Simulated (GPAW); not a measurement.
# Calculated records

**Conductance along a series: a C chain with one atom pushed aside at constant bond length**

The cell holds 13 atoms: 13 C. Its edges and angles: a = 9.000 Å, b = 9.000 Å, c = 16.569 Å, α = 90.0°, β = 90.0°, γ = 90.0°. Regions: left lead, 6 atoms (6 C); channel, 1 atom (1 C); right lead, 6 atoms (6 C). Vacuum lies along a and b. The structure is stacked along c, and the current runs across the ab planes.

| Quantity | Value |
| --- | --- |
| method | GPAW LCAO, PAW setups; Landauer transmission from Green's functions with principal layers (ASE), zero bias |
| program | GPAW 26.7.0 |
| settings of one run | offset 0.3 Å, DZP basis, RPBE, grid spacing 0.2 Å, smearing width 0.1 eV, energies (-3, 3, 0.075) eV, broadening 0.0001 eV, 22 k-points along the leads, period 5.12 Å, temperature 77 K, bias (0.1, 0.2, 0.5, 1, 1.5, 2) V |
| cost | 4 runs, 2.3 min in all on 1 thread of Arm Neoverse N1, shared host (the runs of this entry) |
| notes | The geometry was built from estimated bond lengths and not relaxed, so the numbers describe this model structure. The currents use the zero-bias T(E) throughout, which holds only while the bias is small against the distance to the nearest feature. |
| conductance, first and last member | 2.00 and 1.01 G₀ |
| largest and smallest | 2.00 and 1.01 G₀ |

As the sideways shift goes from 0.3 to 0.9 Å, the conductance goes from 2.00 to 1.01 G₀. The conductance falls at every step of the series.

[Hosts, paths, dates, database ids (printed as entryN), source tags and the programs' standing remarks are cut or masked in the printed files.]
